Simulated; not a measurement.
# VSe2 (1H sheet): Hubbard U and Hund's J by constrained RPA

How strongly is the local Coulomb interaction screened in VSe2 (1H sheet)?

Method: non-magnetic PBE, then constrained RPA, plane waves, PAW.

**1. Set-up**

The cell holds 3 atoms: 1 V and 2 Se. Cell: a = 3.323 Å, b = 3.323 Å, c = 30.368 Å, α = 90.0°, β = 90.0°, γ = 120.0°. Vacuum lies along c.

The structure was relaxed with PBE. The structure was generated from a model, not taken from a measurement. The runs that relaxed it are not among those shown. The program's search for lower electronic states was switched off, so nothing shows that the state found is the lowest. The default PAW set here is soft_2. Its files were made with PBE. The Coulomb interaction is cut off across the vacuum.

**2. PBE bands and orbital weights**

This step: DFT, PBE, plane waves, PAW.

File input.yaml:

```yaml
crystal:
  lattice:
    - [-2.87796222, 1.66159226, 0.0]
    - [0.0, -3.32318453, 0.0]
    - [0.0, 0.0, 30.36808379]
  atoms:
    - { symbol: V, position: [0.0, 0.0, 0.3120989803] }
    - { symbol: Se, position: [0.3333333333, 0.6666666667, 0.364485611] }
    - { symbol: Se, position: [0.3333333333, 0.6666666667, 0.2597123495] }
  periodic: [true, true, false]
kpoints:
  mp_grid: { grid: [12, 12, 1] }
  band_path:
    path:
      - [0.0, 0.0, 0.0]
      - [0.5, 0.0, 0.0]
      - [0.33333333, 0.33333333, 0.0]
      - [0.0, 0.0, 0.0]
    npoints: 10
hamiltonian:
  xc: pbe
scf:
  occupations: { method: gaussian, width: 0.08 }
  n_extra_bands: 19
  max_iter: 150
  lower_state_search: "off"
output:
  eigenvalues: true
  forces: true
  stress: true
  fatbands: true
  write_density: true
  write_potential: true
  elf: true
  volumetric_format: npy
```

On the command line:

```
dft run input.yaml --threads 4 --pin off --max-ram 14745MiB --backend cpu --events-out ev --progress --plain --runs-dir out
```

Numbers of over 12 decimals in the logs are rounded to 6 here.

The program printed:

```text
scf.n_extra_bands = 19 over 23 filled bands (N_el = 45.0): the run solves 42 bands
Engine: dft, aarch64-unknown-linux-gnu
Pseudopotentials: kind: paw
Pseudopotential: V, paw, valence charge 13, recommended cutoff 420 eV (normal), V.paw
Pseudopotential: Se, paw, valence charge 16, recommended cutoff 420 eV (normal), Se.paw
Functional definition: PBE
  parameter kappa = 0.804
  parameter beta = 0.066725
  exchange = pbe_x(kappa = kappa, mu = beta*pi^2/3)
  correlation = pbe_c(beta = beta)
Crystal: 3 atoms, lattice volume = 290.440 Å³
Basis set: ecut = 420 eV, 5777 PW (Γ), exchange–correlation on 48×48×432 points (8 copies of the dense FFT grid, shifted against one another)
Bands: 42, of which v1, the nominal top of the filled ones, is band 23 counted from 1 (22 counted from 0)
Symmetry: 12 space group operations
Space group: P-6m2 (ITA 187), of the structure as read, at distance tolerance 6.6e-5 Å
k-points: 19 of 144 (time reversal used)
Non-local potential: V, projectors of the file, l = 0: 3, l = 1: 2, l = 2: 3, l = 3: 1
Non-local potential: Se, projectors of the file, l = 0: 2, l = 1: 2, l = 2: 3, l = 3: 1
PAW form: soft (Blöchl's): semilocal exchange-correlation on the pseudo side does not see the compensation charge
PAW one-centre angular grid: V, 590 points (default); XC on 64 Gauss nodes
PAW one-centre angular grid: Se, 590 points (default); XC on 64 Gauss nodes
Initial density: superposition of atomic densities (neutral atoms: chi_scale 0, normalization atom), corrected by the library's trained network
Initial wavefunctions: pseudopotential atomic-orbital guess
Functional: x = pbe(κ = 0.804, μ = 0.219515), c = pbe(β = 0.066725)
SCF iter   1: F=—  HF=-13852.629168 eV  |F-HF|=—  |Δ(HF+E_count)|=         —  Δρ=2.60e-3  dr2=1.77e-2  ethr=1.77e-3  ⟨swp⟩=10.6  Hψ=5128  notcnv=0  defer=110
preconditioner: auto → LDOS  [insulator: Δε(μ)=0.098 eV  Ē_g=12.513 eV  σ=0.080 eV  W_gap=0.61  n_scr=18 (ndim 8)  ℏωp=9.0 eV  f_vac=0.770  D(μ)=3.74/eV (n_scr^D=14)  ε∞_Penn≈1.5  β→1.0]
SCF iter   2: F=—  HF=-13852.628145 eV  |F-HF|=—  |Δ(HF+E_count)|=   1.02e-3  Δρ=1.58e-3  dr2=6.51e-3  ethr=3.94e-5  ⟨swp⟩=3.1  Hψ=1635  notcnv=0  defer=282
SCF iter   3: F=—  HF=-13852.627172 eV  |F-HF|=—  |Δ(HF+E_count)|=   9.73e-4  Δρ=3.12e-4  dr2=2.37e-4  ethr=1.45e-5  ⟨swp⟩=3.2  Hψ=946  notcnv=0  defer=282
SCF iter   4: F=—  HF=-13852.627248 eV  |F-HF|=—  |Δ(HF+E_count)|=   7.56e-5  Δρ=5.66e-5  dr2=1.07e-5  ethr=5.26e-7  ⟨swp⟩=3.2  Hψ=906  notcnv=0  defer=282
SCF iter   5: F=—  HF=-13852.627254 eV  |F-HF|=—  |Δ(HF+E_count)|=   6.45e-6  Δρ=1.44e-5  dr2=1.34e-6  ethr=2.39e-8  ⟨swp⟩=3.1  Hψ=901  notcnv=0  defer=282
iter 6 met the thresholds in force, and the SCF goes on: an eigenvalue changes by 10.63 meV, over its tolerance of 10.00 meV (output.eigenvalues, Limitations)
SCF iter   6: F=-13852.627255 eV  HF=-13852.627255 eV  |F-HF|=1.10e-7  |Δ(HF+E_count)|=   5.11e-7  Δρ=4.84e-6  dr2=7.29e-8  ethr=2.22e-10  ⟨swp⟩=27.8  Hψ=9448  notcnv=0
SCF iter   7: F=-13852.627255 eV  HF=-13852.627255 eV  |F-HF|=4.20e-8  |Δ(HF+E_count)|=   1.07e-7  Δρ=1.39e-6  dr2=4.26e-9  ethr=1.62e-10  ⟨swp⟩=14.1  Hψ=5447  notcnv=0
SCF 1 converged in 7 iterations: F = -13852.627255 eV  dr2 = 4.26e-9
  greatest PAW one-centre occupation: 1.000 electrons in one spin orbital (limit 2), on the Se atom at site 1 (counted from 0), in its partial waves of l = 2
NSCF: frozen V_eff on 31 k-points
WARN: The input density's exchange-correlation potential varies sharply where the density is thin. Do not read a vacuum level from v_tot or v_xc, or from such a field of the output density. On a cell that repeats whose density bears no net charge and no dipole along the vacuum's axis use v_es (v_loc + v_h of the components); under efield.dipole_correction with no amplitude use v_es + v_field, which holds any external [...]
SCF converged after 7 iterations
an eigenvalue changed by more than its tolerance at an iteration that met the thresholds in force, so the SCF went on 1 time: the last check found none over its tolerance
Free energy (F): -13852.627255 eV
Harris-Foulkes:  -13852.627255 eV  (|F-HF|=4.20e-8)
Internal energy: -13852.615587 eV  (E = F + TS)
E sigma→0 (E₀):  -13852.621421 eV
Entropy (-TS):   -0.011668 eV (-3.889 meV/atom)
Fermi energy:    -5.454180 eV
--- Per-component energies (eV) ---
  E_band       = -1628.363807
  E_kinetic    = 573.061887
  E_local      = -119759.417654  (includes V_loc(G=0)·N_el)
  E_nonlocal   = -1237.137685
  E_hartree    = 59458.309447
  E_xc         = -339.034920
  E_vxc        = -361.918764  (∫ρ·V_xc dr)
  E_paw        = -4935.124138  (= ΣΔE_a)
  E_vpaw       = 240.434861  (= ΣTr[D̂ρ^β])
  E_aug_tail   = -0.000887  (compensation charges beyond the density's cutoff)
  E_ewald      = 52386.728361
  E_smearing   = -0.011668  (= −TS)
  E_closure    = -0.000000  (closes the sum)
  Σ components = -13852.627255   (vs F -13852.627255, Δ=0.00e0)
--- Forces (eV/Å), atoms counted from 1 ---
  atom   1  V     -0.00000000     0.00000000     0.00000000
  atom   2  Se     0.00000000    -0.00000000     0.02188210
  atom   3  Se     0.00000000    -0.00000000    -0.02188210
  max |Σ_I F_I| component: 4.74e-17 eV/Å
--- 2D stress c σ (N/m, compression-positive) ---
       -0.050288      -0.000000       0.000000
        0.000000      -0.050288       0.000000
        0.000000       0.000000       0.000000
  P = ½ c Tr σ = -0.0503 N/m
--- Band table (eV; the first three rows and the last of 19) ---
  k-point 0: bands = [... 19 lower, -6.8921, -6.0603, -6.0603, -5.0617, -2.6943, -2.6943, -2.5216, -2.5216, ... 15 higher]
  k-point 1: bands = [... 19 lower, -6.8425, -6.1868, -6.0803, -5.0957, -3.0017, -2.8956, -2.6708, -2.6172, ... 15 higher]
  k-point 2: bands = [... 19 lower, -6.7051, -6.4958, -6.2557, -5.2438, -3.4379, -3.3621, -3.0298, -2.4462, ... 15 higher]
  k-point 18: bands = [... 19 lower, -8.5381, -8.3837, -6.7683, -5.0586, -4.2358, -3.2058, -3.1742, -2.0217, ... 15 higher]
  ° read free of the cell's end (the report's vacuum.weakly_bound_levels)
```

Wall time 21 s (4 threads of Arm Neoverse V1, shared host); peak memory 0.78 GiB.

In the SCF lines HF is the Harris–Foulkes energy and dr2 the Hartree energy of the density residual, in eV; the loop may stop once dr2 is under the threshold and the program's other checks hold. Hψ counts applications of the Hamiltonian.

Electronic bands along the path, in eV, zero at the Fermi level:

```
  point  band 19  band 20  band 21  band 22  band 23  band 24  band 25  band 26
      Γ    -1.44    -1.44    -0.61    -0.61     0.39     2.76     2.76     2.93
halfway    -2.63    -1.40    -1.06    -1.05    -0.07     1.76     2.02     2.18
      M    -3.32    -2.00    -1.23    -0.68    -0.28     1.42     1.72     3.12
halfway    -3.25    -2.47    -2.23    -1.24     0.16     1.43     1.90     2.62
      K    -3.94    -3.08    -2.93    -1.31     0.40     1.22     2.25     2.28
halfway    -2.79    -2.08    -1.44    -0.78    -0.06     1.62     1.83     2.01
      Γ    -1.44    -1.44    -0.61    -0.61     0.39     2.76     2.76     2.93
```

Of the projections kept (V 3d, Se 4p), the largest for each band there; the rest of the weight can lie on other orbitals:

```
point     band 19     band 20     band 21     band 22    band 23     band 24     band 25     band 26
    Γ   V 3d 0.65   V 3d 0.65   V 3d 0.66   V 3d 0.66  V 3d 0.80  Se 4p 0.67  Se 4p 0.67  Se 4p 0.65
    M  Se 4p 0.71   V 3d 0.51  Se 4p 0.71  Se 4p 0.88  V 3d 0.71   V 3d 0.91   V 3d 0.88   V 3d 0.53
    K  Se 4p 0.88  Se 4p 0.73  Se 4p 0.97  Se 4p 0.60  V 3d 0.90   V 3d 0.89   V 3d 0.76   V 3d 0.63
    Γ   V 3d 0.65   V 3d 0.65   V 3d 0.66   V 3d 0.66  V 3d 0.80  Se 4p 0.67  Se 4p 0.67  Se 4p 0.65
```

ELF in the ca plane at fractional y = 0.667, with atoms of Se within 0.2 Å of it. It is the smooth field of the valence electrons, not physical close to the nuclei.

Ten even steps from '0' (0.00) to '9' (0.89), each cell a mean:
```
00000000000000000123442111134332100000000000
00000000000000000012221111122210000000000000
00000000000000012456664111356654310000000000
00000000000000247888887412688888753100000000
00000000000001479997578524786689985200000000
00000000000002589995257524762379986310000000
00000000000002479996367524774489986310000000
00000000000001368998788523787899874100000000
00000000000000024677876312478877531000000000
```
Columns run along c (16.0 Å, from fractional 0.02 to 0.55 of the cell), rows up along a (3.3 Å). Atoms in or near the plane, at fractional coordinates: Se at (0.36, 0.33), Se at (0.26, 0.33).

Valence density in the ca plane at fractional y = 0.667, with atoms of Se within 0.2 Å of it. It is the smooth field of the valence electrons, not physical close to the nuclei.

Values in e/Å³, 5 rows by 16 columns, each cell a mean:
```
 0  0  0  0  0  0  0  0  0  0  0  0  0  0  0  0
 0  0  0  0  0  0  0  0  0  0  0  0  0  0  0  0
 0  0  0  0  0  0  1  7  0  1  7  1  0  0  0  0
 0  0  0  0  0  0  1 15  1  1 15  1  0  0  0  0
 0  0  0  0  0  0  0  1  0  0  1  0  0  0  0  0
```
Columns run along c (16.0 Å, from fractional 0.02 to 0.55 of the cell), rows up along a (3.3 Å). Atoms in or near the plane, at fractional coordinates: Se at (0.36, 0.33), Se at (0.26, 0.33).

**3. Constrained RPA: V d, bands v1 to c4, 6×6×1 mesh, medium accuracy**

Constrained RPA screens the interaction with every transition except those inside the target bands, which a later many-body model would treat itself.

This step: constrained RPA on PBE, plane waves, PAW.

input.yaml, the sections that differ from step 2:

```yaml
kpoints:
  mp_grid: { grid: [12, 12, 1] }
output:
  crpa:
    kmesh: [6, 6, 1]
    target_bands: [v1, c4]
    projections: [{ species: V, l: d, shell: 3 }]
  local_orbitals:
    kmesh: [12, 12, 1]
    orbitals: [{ species: V, l: d, shell: 3 }]
    window: { bands: [v1, c4] }
    seedname: lo
# crystal, hamiltonian, scf: as in step 2
```

The program printed:

```text
[...]
Crystal: 3 atoms, lattice volume = 290.440 Å³
Basis set: ecut = 420 eV, 5777 PW (Γ)
Bands: 42, of which v1, the nominal top of the filled ones, is band 23 counted from 1 (22 counted from 0)
Symmetry: 12 space group operations
[...]
k-points: 19 of 144 (time reversal used)
[...]
SCF iter   1: F=—  HF=-13852.629153 eV  |F-HF|=—  |Δ(HF+E_count)|=         —  Δρ=2.60e-3  dr2=1.77e-2  ethr=1.77e-3  ⟨swp⟩=10.6  Hψ=5128  notcnv=0  defer=110
[...]
SCF iter   6: F=-13852.627269 eV  HF=-13852.627269 eV  |F-HF|=5.28e-8  |Δ(HF+E_count)|=   5.06e-7  Δρ=4.82e-6  dr2=7.17e-8  ethr=2.22e-10  ⟨swp⟩=18.8  Hψ=6538  notcnv=0
SCF 1 converged in 6 iterations: F = -13852.627269 eV  dr2 = 7.17e-8
[...]
NSCF: frozen V_eff on 22 k-points
[...]
cRPA screening: q 1/36
cRPA screening: q 2/36
cRPA screening: q 8/36 (q-point 3)
cRPA screening: q 14/36 (q-point 4)
cRPA screening: q 17/36 (q-point 8)
cRPA screening: q 23/36 (q-point 9)
cRPA screening: q 35/36 (q-point 15)
SCF converged after 6 iterations
Free energy (F): -13852.627269 eV
[...]
Internal energy: -13852.615602 eV  (E = F + TS)
E sigma→0 (E₀):  -13852.621436 eV
Entropy (-TS):   -0.011667 eV (-3.889 meV/atom)
Fermi energy:    -5.454028 eV
[...]
--- Band table (eV; the first three rows and the last of 19) ---
  k-point 0: bands = [... 19 lower, -6.8919, -6.0601, -6.0601, -5.0616, -2.6942, -2.6942, -2.5215, -2.5215, ... 15 higher]
  k-point 1: bands = [... 19 lower, -6.8423, -6.1867, -6.0802, -5.0955, -3.0015, -2.8955, -2.6706, -2.6170, ... 15 higher]
  k-point 2: bands = [... 19 lower, -6.7050, -6.4957, -6.2556, -5.2437, -3.4378, -3.3620, -3.0296, -2.4460, ... 15 higher]
  k-point 18: bands = [... 19 lower, -8.5380, -8.3836, -6.7682, -5.0584, -4.2356, -3.2056, -3.1741, -2.0216, ... 15 higher]
  the weakly bound empty levels are not read free of the cell's end (no_gap_told)
--- cRPA (band scheme, projected local orbitals): target bands 23..27 (1-based), 5 Wannier function(s), 6×6×1 mesh, 54 bands' worth read of 59 solved, ecut_chi 136.0 eV, v(q+G=0) probe_charge, pair densities all_electron ---
  χ-basis size per q: N_G = 1023..1065
  window electrons = 1.0000, filled by tetrahedron_uncorrected; constrained ε̄⁻¹(q = 0, 0) head = 0.505994; min gauge Gram eig = 0.3244
  Kanamori averages over each shell's own Wannier functions (sites counted from 0, functions from 1):
    Site 0, 3D, 5 of 5 d orbitals (Wannier functions 1, 2, 3, 4, 5; wannier90's mr 1, 2, 3, 4, 5):
      screened: U = 2.1640 eV, U' = 1.6169 eV, J = 0.2505 eV
      screened d-shell averages: U_bar = F0 = 1.7263 eV, J_bar = 0.3599 eV
      screened, to within: U = 4.0e-3 eV, U' = 4.0e-3 eV, J = 5.0e-4 eV
      screened d-shell averages, to within: U_bar = 3.0e-3 eV, J_bar = 7.4e-4 eV
      bare: V = 12.3754 eV, V' = 11.4769 eV, J = 0.3851 eV
      bare d-shell averages: V_bar = F0 = 11.6566 eV, J_bar = 0.5648 eV
  Hermiticity witness max|P − P†| over intra, direct and exchange elements: 2.13e-14 eV (screened), 1.78e-15 eV (bare)
  Reality witness max|Im| over intra, direct and exchange elements: 1.69e-9 eV (screened), 1.32e-11 eV (bare)
```

The job ended after 4.6 min (4 threads; peak memory 1.9 GiB; 18 min of CPU time).

This step gave:

| Quantity | Value |
| --- | --- |
| U | 2.164 eV |
| U prime (inter-orbital) | 1.617 eV |
| J | 0.2505 eV |
| bare V | 12.38 eV |
| bare J | 0.3851 eV |
| stated bound on U | 0.003944 eV |
| U over bare V | 0.1749 |
| electrons in the window | 1.0000 |
| head of the constrained inverse dielectric matrix | 0.5060 |
| least eigenvalue of the projection's overlap | 0.3244 |
| target functions | 5 |
| bands in the sums | 54 |
| r.m.s. miss of the model bands | 0.003699 eV |
| width of the target bands | 3.758 eV |
| weight of the projected orbitals in the window | 0.6430 |

On the V d shell, screening brings the on-site interaction from 12.4 eV down to U = 2.16 eV.

Kanamori averages over each shell's functions. Crpa shells, by row:

```
site  element  shell  orbitals  U (eV)  U' (eV)  J (eV)  bare V (eV)  bare V' (eV)  bare J (eV)  bound on U (eV)
   1        V     3D         5   2.164    1.617  0.2505        12.38         11.48       0.3851         0.003944
```

Density-density elements U_iijj, eV. U matrix, by row:

| orbital | V1 dz2 | V1 dxz | V1 dyz | V1 dx2-y2 | V1 dxy |
| --- | --- | --- | --- | --- | --- |
| V1 dz2 | 2.614 | 1.757 | 1.757 | 1.63 | 1.63 |
| V1 dxz | 1.757 | 1.969 | 1.495 | 1.536 | 1.544 |
| V1 dyz | 1.757 | 1.495 | 1.969 | 1.544 | 1.536 |
| V1 dx2-y2 | 1.63 | 1.536 | 1.544 | 2.134 | 1.739 |
| V1 dxy | 1.63 | 1.544 | 1.536 | 1.739 | 2.134 |

Exchange elements U_ijji, eV. J matrix, by row:

```
  orbital  V1 dz2  V1 dxz  V1 dyz  V1 dx2-y2  V1 dxy
   V1 dz2       -   0.201   0.201      0.358   0.358
   V1 dxz   0.201       -   0.237      0.243   0.234
   V1 dyz   0.201   0.237       -      0.234   0.243
V1 dx2-y2   0.358   0.243   0.234          -   0.198
   V1 dxy   0.358   0.234   0.243      0.198       -
```

Projected local orbitals of the target window. The electronic bands at the labelled points (eV, zero at the Fermi level; # counts the bands kept):

```
  point     #1    #2    #3    #4
      Γ   0.39  2.76  2.76  2.93
halfway  -0.07  1.76  2.02  2.18
      M  -0.28  1.42  1.72  3.12
halfway   0.16  1.43  1.90  2.62
      K   0.40  1.22  2.25  2.28
halfway  -0.06  1.62  1.83  2.01
      Γ   0.39  2.76  2.76  2.93
```

The same for Kohn-Sham, solved directly:

| point | #1 | #2 | #3 | #4 |
| --- | --- | --- | --- | --- |
| Γ | 0.39 | 2.76 | 2.76 | 2.93 |
| M | -0.28 | 1.42 | 1.72 | 3.12 |
| K | 0.40 | 1.22 | 2.25 | 2.28 |
| Γ | 0.39 | 2.76 | 2.76 | 2.93 |

The first set of electronic bands as a text plot (rows in eV, shown from -0.3 to 2.9 only):

```
    2.8 |***                      *                          ****
    2.7 | ****        **           *                       *****
    2.5 |     **                    *
    2.4 |   **      **               *                   ****
    2.3 |       **                    ************         **
    2.1 |     ******                 ***   **     **
    2.0 |         **                *        **     *******
    1.9 |       **  **            **                **
    1.7 |         ****************             *****  ***
    1.6 |             **                       *******
    1.5 |               ************         **
    1.3 |                           ****   **
    1.2 |                               ***
    1.1 |
    0.9 |
    0.8 |
    0.7 |
    0.5 |
    0.4 |*****                        *****                  ****
    0.3 |     **                    **     **              **
    0.1 |       **                **         **          **
    0.0 |                       **             *****  ***
   -0.1 |         **           *                    **
   -0.3 |           ***********
         Γ                   M           K                      Γ
```

Onsite levels, by row:

| orbital | level less Fermi level (eV) |
| --- | --- |
| V1 dz2 | 0.9243 |
| V1 dxz | 2.818 |
| V1 dyz | 2.818 |
| V1 dx2-y2 | 1.347 |
| V1 dxy | 1.347 |

Largest distinct elements between sites. Hoppings, by row:

```csv
from,to,cell,distance (Å),t (eV)
V1 dz2,V1 dx2-y2,-1 0 0,3.323,0.3039
V1 dxy,V1 dz2,-1 0 0,3.323,-0.3032
V1 dx2-y2,V1 dxy,1 0 0,3.323,0.2729
V1 dxy,V1 dxy,0 -1 0,3.323,0.2482
V1 dz2,V1 dxy,0 -1 0,3.323,-0.2231
V1 dx2-y2,V1 dz2,0 -1 0,3.323,-0.2212
V1 dyz,V1 dxz,2 2 0,6.646,0.2156
V1 dx2-y2,V1 dx2-y2,-1 -1 0,3.323,0.2
V1 dxy,V1 dx2-y2,0 1 0,3.323,-0.1893
V1 dyz,V1 dyz,0 -2 0,6.646,0.1677
V1 dxz,V1 dyz,0 -2 0,6.646,-0.1102
V1 dxz,V1 dxz,2 0 0,6.646,0.1068
```

[end of part 1 of 2]

[Paths, hosts, dates, memory and timing lines, banners, echoed tables and standing remarks are left out of the program output.]

[Logs are printed without paths, hosts, clocks, repeated set-up lines and the standing remarks that a program may print on its own settings, such as how far it seeks lower states.]

[Runs of the session that timed out or met a known fault of the program may be left out.]

[Hosts, paths, dates, database ids (printed as entryN), source tags and the programs' standing remarks are cut or masked in the printed files.]
